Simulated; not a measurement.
# Simulated STM of Ta2NOF MXene, 2 layers, AA, part 3 of 3

Aim: Tersoff-Hamann images and vacuum spectra of Ta2NOF MXene, 2 layers, AA.

Plane-wave DFT, LDA, built-in PAW (the session's first sound run).

So far. Step 2 (Relaxing the slab): The lattice constant a goes from 3.155 to 3.112 Å.

### 3. Band densities for the images (continued)

Level of this step: plane-wave DFT, LDA, built-in PAW; Tersoff-Hamann images.

Band density in the ca plane at fractional y = 0.333, with atoms of Ta and O within 0.2 Å of it.

Values in Å⁻³, 5 rows by 16 columns, each cell a mean:
```
0.00 0.00 0.00 0.00 0.00 0.00 0.00 0.02 0.17 0.18 0.08 0.04 0.07 0.01 0.05 0.20
0.00 0.00 0.00 0.00 0.00 0.00 0.00 0.05 0.23 0.22 0.09 0.15 0.31 0.02 0.12 0.20
0.00 0.00 0.00 0.00 0.00 0.00 0.00 0.03 0.17 0.18 0.08 0.05 0.07 0.01 0.05 0.20
0.00 0.00 0.00 0.00 0.00 0.00 0.00 0.01 0.06 0.07 0.05 0.08 0.01 0.00 0.01 0.08
0.00 0.00 0.00 0.00 0.00 0.00 0.00 0.01 0.06 0.07 0.05 0.08 0.01 0.00 0.01 0.08
```
Columns run along c (16.0 Å, from fractional 0.04 to 0.60 of the cell), rows up along a (3.1 Å). Atoms in or near the plane, at fractional coordinates: Ta at (0.35, 0.67), O at (0.46, 0.67), Ta at (0.59, 0.67).

By hand: a state at energy E under a flat barrier decays with κ = 0.512 √(barrier in eV) Å⁻¹. For the window at +1.2 V the mean barrier is 5.22 − (+0.60) = 4.62 eV, so κ = 1.10 Å⁻¹ for states at the zone centre; the fit gives 1.22 Å⁻¹. It is larger, as for states with momentum along the surface, which decay faster.

Over the biases and setpoints the corrugation runs from 0.017 to 0.20 Å.

### 4. The same run with other settings

A run with a changed input: it repeats the earlier run that gave the images with kpoints.mp_grid.grid from [24, 24, 1] to [6, 6, 1]; its output block differs too.

The input, input.yaml:

```yaml
crystal:
  lattice:
    - [3.1119044746, 0.0, 0.0]
    - [-1.5559522373, 2.6949883292, 0.0]
    - [0.0, 0.0, 28.4351812031]
  atoms:
    - { symbol: F, position: [0.3333333333, 0.6666666667, 0.2989254733] }
    - { symbol: Ta, position: [0.6666666667, 0.3333333333, 0.3474699536] }
    - { symbol: "N", position: [0.0, 0.0, 0.3839487168] }
    - { symbol: Ta, position: [0.3333333333, 0.6666666667, 0.4257442198] }
    - { symbol: O, position: [0.6666666667, 0.3333333333, 0.4625387467] }
    - { symbol: F, position: [0.3333333333, 0.6666666667, 0.5389080244] }
    - { symbol: Ta, position: [0.6666666667, 0.3333333333, 0.5860139292] }
    - { symbol: "N", position: [0.0, 0.0, 0.622960362] }
    - { symbol: Ta, position: [0.3333333333, 0.6666666667, 0.6648147049] }
    - { symbol: O, position: [0.6666666667, 0.3333333333, 0.7010745267] }
kpoints:
  mp_grid: { grid: [6, 6, 1] }
hamiltonian:
  xc: lda
scf:
  occupations: { method: fermi_dirac, width: 0.05 }
  convergence: { dr2_threshold: 1.0e-09 }
  n_extra_bands: 18
efield:
  axis: 3
  dipole_correction: true
  ramp_position: 0.97
  ramp_width: 0.06
output:
  band_densities: [{ e_range: [-2.0, 0] }, { e_range: [0, 2.0] }]
  write_potential: true
  write_density: true
  volumetric_format: npy
basis:
  ecutwfc: "600 eV"
```

Command:

```sh
$ dft run input.yaml --threads 2 --pin off --max-ram 3072MiB --backend cpu --events-out ev --progress --plain --runs-dir out
```

Numbers of over 12 decimals in the logs are rounded to 6 here.

The log of the run:

```text
[...]
Crystal: 10 atoms, lattice volume = 238.473 Å³
Basis set: ecut = 600 eV, 8009 PW (Γ)
Bands: 62, of which v1, the nominal top of the filled ones, is band 44 counted from 1 (43 counted from 0)
Symmetry: 6 space group operations
[...]
k-points: 7 of 36 (time reversal used)
[...]
SCF iter   1: F=—  HF=-42184.034412 eV  |F-HF|=—  |Δ(HF+E_count)|=         —  Δρ=1.40e-2  dr2=5.20e-1  ethr=1.77e-3  p=-0.068 e·Å  D=-5.13e-2 V/Å  ΔV_dip=1.46 eV  dr2_dipole=2.84e-3  V_vac-E_F(+/−)=5.94/4.49 eV  ⟨swp⟩=8.3  Hψ=2106  notcnv=0  defer=28
[...]
SCF iter  11: F=-42183.928384 eV  HF=-42183.928384 eV  |F-HF|=4.29e-10  |Δ(HF+E_count)|=   2.47e-9  Δρ=5.53e-7  dr2=8.08e-10  ethr=1.14e-12  p=-0.069 e·Å  D=-5.21e-2 V/Å  ΔV_dip=1.48 eV  dr2_dipole=1.02e-10  V_vac-E_F(+/−)=5.47/3.99 eV  ⟨swp⟩=16.6  Hψ=1924  notcnv=0
SCF 1 converged in 11 iterations: F = -42183.928384 eV  dr2 = 8.08e-10
[...]
SCF converged after 11 iterations
Free energy (F): -42183.928384 eV
[...]
Internal energy: -42183.913801 eV  (E = F + TS)
E sigma→0 (E₀):  -42183.921093 eV
Entropy (-TS):   -0.014583 eV (-1.458 meV/atom)
Fermi energy:    5.242195 eV
Dipole field:    D = -0.052076 V/Å  (p = -0.068630 e·Å, saw-weighted, corrected)
Work function:   Φ+ = 5.4742 eV   Φ− = 3.9934 eV
[...]
--- Band table (eV; the first three rows and the last of 7) ---
  k-point 0: bands = [... 40 lower, 3.5717, 3.5717, 3.8017, 3.8017, 4.6585, 4.9244, 6.1846, 6.4333, ... 14 higher]
  k-point 1: bands = [... 40 lower, 3.0261, 3.2939, 4.1905, 4.4357, 4.7175, 4.9492, 6.3284, 6.6107, ... 14 higher]
  k-point 2: bands = [... 40 lower, 2.4321, 2.7459, 5.3343, 5.6182, 5.7534, 5.9908, 6.5853, 6.8142, ... 14 higher]
  k-point 6: bands = [... 40 lower, 4.1580, 4.4643, 4.4756, 4.7237, 4.8667, 5.1795, 7.1658, 7.4532, ... 14 higher]
--- Band densities, each state counted as filled ---
  window                                       electrons  max residual (eV)  cut levels
  e_range: [-2, 0]                              5.000000             3.8e-6           0
  e_range: [0, 2]                               8.888889             4.7e-4           0
```

Run time: 26 s. Hardware: 2 threads of Arm Neoverse N1, shared host; peak memory 0.69 GiB.

```
                                    quantity  this run  earlier run  difference
              work function, upper face (eV)     5.474        5.224        0.25
              work function, lower face (eV)     3.993        3.944       0.049
               dipole along the normal (e·Å)  -0.06863     -0.05931     -0.0093
                decay constant at -2 V (Å⁻¹)     1.448        1.407       0.041
corrugation at -2 V, setpoint from 3.5 Å (Å)    0.1510       0.1717      -0.021
                decay constant at +2 V (Å⁻¹)     1.050        1.086      -0.036
corrugation at +2 V, setpoint from 3.5 Å (Å)   0.09908       0.1654      -0.066
```

What moves beyond 0.01 in its unit (for the dipole 0.5 % and 5e-5 e·Å, for corrugations under 0.1 Å a tenth of their size): dipole along the normal (-0.00932 e·Å), work function, upper face (+0.25 eV), corrugation at +2 V, setpoint from 3.5 Å (-0.0663 Å), work function, lower face (+0.0492 eV) and decay constant at -2 V (+0.0407 Å⁻¹), among others.

The change shows in the results, which are not taken further.

### 5. A changed input

This step: plane-wave DFT, LDA, built-in PAW; Tersoff-Hamann images, but for the change named below.

Another changed input: it repeats the earlier run that gave the images with kpoints.mp_grid.grid from [24, 24, 1] to [19, 19, 1] and hamiltonian.xc from lda to pbesol; its output block differs too.

Changes to input.yaml since step 4:

```diff
@@ -17,5 +17,5 @@
 kpoints:
-  mp_grid: { grid: [6, 6, 1] }
+  mp_grid: { grid: [19, 19, 1] }
 hamiltonian:
-  xc: lda
+  xc: pbesol
 scf:
```

The log of the run:

```text
[...]
Crystal: 10 atoms, lattice volume = 238.473 Å³
Basis set: ecut = 600 eV, 8009 PW (Γ)
Bands: 62, of which v1, the nominal top of the filled ones, is band 44 counted from 1 (43 counted from 0)
Symmetry: 6 space group operations
[...]
k-points: 40 of 361 (time reversal used)
[...]
SCF iter   1: F=—  HF=-42712.831058 eV  |F-HF|=—  |Δ(HF+E_count)|=         —  Δρ=1.34e-2  dr2=7.05e-1  ethr=1.77e-3  p=-0.068 e·Å  D=-5.13e-2 V/Å  ΔV_dip=1.46 eV  dr2_dipole=1.24e-1  V_vac-E_F(+/−)=5.56/4.10 eV  ⟨swp⟩=8.3  Hψ=12031  notcnv=0  defer=189
[...]
SCF iter  11: F=-42712.732071 eV  HF=-42712.732071 eV  |F-HF|=3.64e-11  |Δ(HF+E_count)|=  6.55e-11  Δρ=2.07e-7  dr2=6.99e-11  ethr=1.14e-12  p=-0.060 e·Å  D=-4.56e-2 V/Å  ΔV_dip=1.30 eV  dr2_dipole=9.66e-13  V_vac-E_F(+/−)=4.91/3.61 eV  ⟨swp⟩=2.5  Hψ=4165  notcnv=0
SCF 1 converged in 11 iterations: F = -42712.732071 eV  dr2 = 6.99e-11
[...]
SCF converged after 11 iterations
Free energy (F): -42712.732071 eV
[...]
Internal energy: -42712.713798 eV  (E = F + TS)
E sigma→0 (E₀):  -42712.722935 eV
Entropy (-TS):   -0.018274 eV (-1.827 meV/atom)
Fermi energy:    5.679146 eV
Dipole field:    D = -0.045593 V/Å  (p = -0.060086 e·Å, saw-weighted, corrected)
Work function:   Φ+ = 4.9091 eV   Φ− = 3.6127 eV
[...]
--- Band table (eV; the first three rows and the last of 40) ---
  k-point 0: bands = [... 40 lower, 3.9564, 3.9564, 4.0072, 4.0072, 5.0090, 5.1481, 6.5640, 6.7555, ... 14 higher]
  k-point 1: bands = [... 40 lower, 3.8809, 3.9396, 4.0215, 4.0756, 5.0421, 5.1711, 6.5559, 6.8006, ... 14 higher]
  k-point 2: bands = [... 40 lower, 3.6888, 3.7631, 4.2121, 4.2733, 5.0837, 5.1706, 6.6145, 6.8015, ... 14 higher]
  k-point 39: bands = [... 40 lower, 4.3979, 4.5480, 4.8121, 4.9160, 5.4414, 5.5842, 7.5305, 7.7038, ... 14 higher]
--- Band densities, each state counted as filled ---
  window                                       electrons  max residual (eV)  cut levels
  e_range: [-2, 0]                              4.819945             4.1e-6           0
  e_range: [0, 2]                               9.650970             5.0e-4           0
```

It took 2.6 min on 2 threads; peak memory 1.3 GiB.

```
                                    quantity  this run  earlier run  difference
              work function, upper face (eV)     4.909        5.224       -0.31
              work function, lower face (eV)     3.613        3.944       -0.33
               dipole along the normal (e·Å)  -0.06009     -0.05931     -7.8e-4
                decay constant at -2 V (Å⁻¹)     1.372        1.407      -0.035
corrugation at -2 V, setpoint from 3.5 Å (Å)    0.1624       0.1717     -0.0092
                decay constant at +2 V (Å⁻¹)     1.037        1.086      -0.050
corrugation at +2 V, setpoint from 3.5 Å (Å)    0.1531       0.1654      -0.012
```

What moves beyond 0.01 in its unit (for the dipole 0.5 % and 5e-5 e·Å, for corrugations under 0.1 Å a tenth of their size): work function, lower face (-0.332 eV), work function, upper face (-0.315 eV), decay constant at +2 V (-0.0498 Å⁻¹), decay constant at -2 V (-0.0345 Å⁻¹) and dipole along the normal (-0.000779 e·Å), among others.

The change shows in the results, which are not taken further.

### 6. Summary of results

- work function: 5.22 eV
- filled states, sample bias -1.2 V, setpoint the mean density at 3.5 Å: corrugation 0.19 Å, highest over O
- filled states, sample bias -2 V, setpoint the mean density at 3.5 Å: corrugation 0.17 Å, highest over O
- filled states, sample bias -2.8 V, setpoint the mean density at 3.5 Å: corrugation 0.18 Å, highest over O
- empty states, sample bias +1.2 V, setpoint the mean density at 3.5 Å: corrugation 0.20 Å, highest over Ta
- empty states, sample bias +2 V, setpoint the mean density at 3.5 Å: corrugation 0.17 Å, highest over Ta
- empty states, sample bias +2.8 V, setpoint the mean density at 3.5 Å: corrugation 0.017 Å, highest over Ta

In words: The bright spots lie over O in the filled states and over Ta in the empty states, with corrugations from 0.017 to 0.20 Å. Between 3 and 5 Å the density falls as exp(−2κz) with κ from 0.91 to 1.49 Å⁻¹, so the current drops by a factor of 6.2 to 20 per ångström. The Tersoff-Hamann model takes an s-wave tip and leaves out forces between tip and sample. The main runs have no spin polarisation; a magnetic state could lie lower and would change these results. Spin-orbit coupling is left out, which matters for the bands of elements this heavy. The MXene's terminations sit over the metal atoms of its far layer; the site over carbon or nitrogen, which some compounds prefer, was not run.

[Logs are printed without paths, hosts, clocks, repeated set-up lines and the standing remarks that a program may print on its own settings, such as how far it seeks lower states.]

[Hosts, paths, dates, database ids (printed as entryN), source tags and the programs' standing remarks are cut or masked in the printed files.]
